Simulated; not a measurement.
**Bands, cutoff and cost in G0W0 for SnS2 (2H monolayer)**

How do accuracy and time trade against each other in G0W0 on SnS2 (2H monolayer)?

Program: an electronic-structure code. Level of theory: G0W0 on PBE, plane waves, PAW; PAW set soft_1. Results are calculated unless marked as measured.

Report form: the programs' logs are mostly left out.

## 1. Starting point

The cell holds 3 atoms: 1 Sn and 2 S. Cell: a = 3.614 Å, b = 3.614 Å, c = 29.700 Å, α = 90.0°, β = 90.0°, γ = 120.0°. Vacuum lies along c.

The structure was relaxed with PBE. The runs that relaxed it are not among those shown. The Coulomb interaction is cut off across the vacuum.

## 2. 107 empty bands, screening to 27 eV

Now the one-shot GW correction: screening in the RPA, then the self-energy of the levels asked for. This step takes PAW set soft_1 files.

Input file input.yaml:

```yaml
crystal:
  lattice:
    - [3.614401902, 0.0, 0.0]
    - [-1.807200951, 3.1301638666, 0.0]
    - [0.0, 0.0, 29.7]
  atoms:
    - { symbol: Sn, position: [0.3333333333, 0.6666666667, 0.5] }
    - { symbol: S, position: [0.6666666667, 0.3333333333, 0.5544052191] }
    - { symbol: S, position: [0.6666666667, 0.3333333333, 0.4455947809] }
  periodic: [true, true, false]
kpoints:
  mp_grid: { grid: [6, 6, 1] }
hamiltonian:
  xc: pbe
  pseudopotentials: { kind: paw, paw: { folder: soft_1 } }
scf:
  occupations: { method: fixed }
gw:
  n_empty_bands: 107
  ecut_chi: 27.0
  qp_bands: [v2, c2]
  qp_kpoints: band_edges
  screening: { model: contour_deformation }
```

Run with:

```console
dft run input.yaml --threads 4 --pin off --max-ram 17510MiB --backend cpu --events-out ev --progress --plain --runs-dir out
```

Elapsed: 25 s, on 4 threads of Arm Neoverse V1, shared host; peak memory 1 GiB.

Numbers from this step:

```
bands summed                                 : 120
plane waves in the screening matrix          : 127
q-points in the mesh                         : 36
G0W0 gap on the mesh                         : 1.941 eV
k of the valence top                         : 0, 0, 0
k of the conduction bottom                   : 0, -0.5, 0
starting gap on the mesh                     : 0.7794 eV
Z at the valence top                         : 0.7243
Z at the conduction bottom                   : 0.7494
least direct G0W0 gap on the computed points : 2.188 eV
```

The gap on the mesh goes from 0.78 eV to 1.94 eV, a correction of +1.16 eV. Between the two edge states, bare exchange in place of the xc potential would open the gap by 5.68 eV, and correlation takes back 4.51 eV.

## 3. 302 empty bands, screening to 54 eV

Another rung: the empty bands reach about as high as the screening cutoff, so the two stay in balance.

Changes to input.yaml since step 2:

```diff
@@ -18,4 +18,4 @@
 gw:
-  n_empty_bands: 107
-  ecut_chi: 27.0
+  n_empty_bands: 302
+  ecut_chi: 54.0
   qp_bands: [v2, c2]
```

Run time: 2 min. Hardware: 4 threads; peak memory 2.7 GiB.

Numbers from this step:

```yaml
bands_summed: 315
plane_waves_in_the_screening_matrix: 299
q_points_in_the_mesh: 36
g0w0_gap_on_the_mesh: 1.931 eV
k_of_the_valence_top: 0, 0, 0
k_of_the_conduction_bottom: 0, -0.5, 0
starting_gap_on_the_mesh: 0.7794 eV
z_at_the_valence_top: 0.7143
z_at_the_conduction_bottom: 0.7420
least_direct_g0w0_gap_on_the_computed_points: 2.199 eV
```

Against the run with 6×6×1 mesh, 107 empty bands, screening to 27 eV, PAW set soft_1 files, the gap moves by −0.010 eV.

## 4. 651 empty bands, screening to 90 eV

Changes to input.yaml since step 3:

```diff
@@ -17,5 +17,6 @@
   occupations: { method: fixed }
+  convergence: { dr2_threshold: 1.0e-10 }
 gw:
-  n_empty_bands: 302
-  ecut_chi: 54.0
+  n_empty_bands: 651
+  ecut_chi: 90.0
   qp_bands: [v2, c2]
```

Wall time 10 min (4 threads); peak memory 7.5 GiB.

Numbers from this step:

```
bands summed                                 : 664
plane waves in the screening matrix          : 639
G0W0 gap on the mesh                         : 1.963 eV
k of the valence top                         : 0, 0, 0
k of the conduction bottom                   : 0, -0.5, 0
starting gap on the mesh                     : 0.7794 eV
least direct G0W0 gap on the computed points : 2.234 eV
```

Against the run with 6×6×1 mesh, 302 empty bands, screening to 54 eV, PAW set soft_1 files, the gap moves by +0.03 eV.

## 5. Changing the k mesh: 3×3×1 mesh, 302 empty bands, screening to 54 eV, PAW set soft_1 files

A second mesh at equal bands and cutoff isolates the sampling error. Bands and cutoff differ from the step before, so it is read against an earlier run that matches them.

Changes to input.yaml since step 4:

```diff
@@ -11,3 +11,3 @@
 kpoints:
-  mp_grid: { grid: [6, 6, 1] }
+  mp_grid: { grid: [3, 3, 1] }
 hamiltonian:
@@ -17,6 +17,5 @@
   occupations: { method: fixed }
-  convergence: { dr2_threshold: 1.0e-10 }
 gw:
-  n_empty_bands: 651
-  ecut_chi: 90.0
+  n_empty_bands: 302
+  ecut_chi: 54.0
   qp_bands: [v2, c2]
```

It took 30 s on 4 threads; peak memory 2 GiB; 1.8 min of CPU time.

This step gave:

```
bands summed                                 : 315
plane waves in the screening matrix          : 299
G0W0 gap on the mesh                         : 1.742 eV
k of the valence top                         : 0, 0, 0
k of the conduction bottom                   : 0, 0, 0
starting gap on the mesh                     : 1.038 eV
least direct G0W0 gap on the computed points : 1.742 eV
```

Against the run with 6×6×1 mesh, 302 empty bands, screening to 54 eV, PAW set soft_1 files, the gap moves by −0.19 eV, while the start moved by +0.26 eV. A band edge is found at another k point on this mesh.

## 6. Changing the k mesh: 9×9×1 mesh, 302 empty bands, screening to 54 eV, PAW set soft_1 files

Changes to input.yaml since step 5:

```diff
@@ -11,3 +11,3 @@
 kpoints:
-  mp_grid: { grid: [3, 3, 1] }
+  mp_grid: { grid: [9, 9, 1] }
 hamiltonian:
```

The job ended after 6.4 min (4 threads; peak memory 2.6 GiB; 25 min of CPU time).

This step gave:

* bands summed: 315
* plane waves in the screening matrix: 299
* G0W0 gap on the mesh: 2.088 eV
* k of the valence top: 0, 0, 0
* k of the conduction bottom: 0, 0.4444, 0
* starting gap on the mesh: 0.8530 eV
* least direct G0W0 gap on the computed points: 2.268 eV

Against the run with 3×3×1 mesh, 302 empty bands, screening to 54 eV, PAW set soft_1 files, the gap moves by +0.35 eV, while the start moved by −0.18 eV. A band edge is found at another k point on this mesh.

## 7. The runs together

Times are wall times on 4 threads of Arm Neoverse V1, shared host, good to a factor of about two.

```csv
mesh,files,frequency,bands summed,cutoff (eV),start (eV),G0W0 (eV),time,host memory (GiB)
6×6×1,PAW set soft_1,contour deformation,120,27,0.779,1.941,25 s,1.0
6×6×1,PAW set soft_1,contour deformation,315,54,0.779,1.931,2 min,2.7
6×6×1,PAW set soft_1,contour deformation,664,90,0.779,1.963,10 min,7.5
3×3×1,PAW set soft_1,contour deformation,315,54,1.038,1.742,30 s,2.0
9×9×1,PAW set soft_1,contour deformation,315,54,0.853,2.088,6.4 min,2.6
```

The parts of the quasiparticle energy at the two band edges (eV; QP = start + Σx + Σc − Vxc):

```csv
run,edge,start,Σx,Σc,Vxc,Z,QP
120 bands,valence top,-6.42,-17.99,2.16,-15.78,0.72,-6.47
120 bands,conduction bottom,-5.64,-10.86,-2.36,-14.32,0.75,-4.53
315 bands,valence top,-6.42,-17.99,1.87,-15.78,0.71,-6.76
315 bands,conduction bottom,-5.64,-10.86,-2.65,-14.32,0.74,-4.83
664 bands,valence top,-6.42,-17.99,1.63,-15.78,0.71,-7.00
664 bands,conduction bottom,-5.64,-10.86,-2.86,-14.32,0.74,-5.04
```

## 8. What came out

* 120 bands, 27 eV: 1.941 eV
* 315 bands, 54 eV: 1.931 eV
* 664 bands, 90 eV: 1.963 eV
* mesh and start: 6×6×1, PBE

From 120 to 664 bands the gap moves by +0.02 eV while the time grows 25-fold. Σc changes by −0.53 eV at the valence top and −0.51 eV at the conduction bottom, so the levels themselves move more than the gap between them. The gap turns back along the series, so no limit is drawn from it. On the 3×3×1 mesh in place of 6×6×1 the gap differs by −0.19 eV, of which +0.26 eV is already in the start. On the 9×9×1 mesh in place of 6×6×1 the gap differs by +0.16 eV, of which +0.07 eV is already in the start. The mesh in the plane is coarse for a sheet; gap and any exciton binding can still move on denser ones. The many-body steps are scalar-relativistic: spin-orbit coupling is not in them.

[Paths, hosts, dates, memory and timing lines, banners, echoed tables and standing remarks are left out of the program output.]

[Logs are printed without paths, hosts, clocks, repeated set-up lines and the standing remarks that a program may print on its own settings, such as how far it seeks lower states.]

[Runs of the session that timed out or met a known fault of the program may be left out.]

[Cells called generated may have been cut or substituted from an entry of the Crystallography Open Database or the Materials Project.]

[Hosts, paths, dates, database ids (printed as entryN), source tags and the programs' standing remarks are cut or masked in the printed files.]
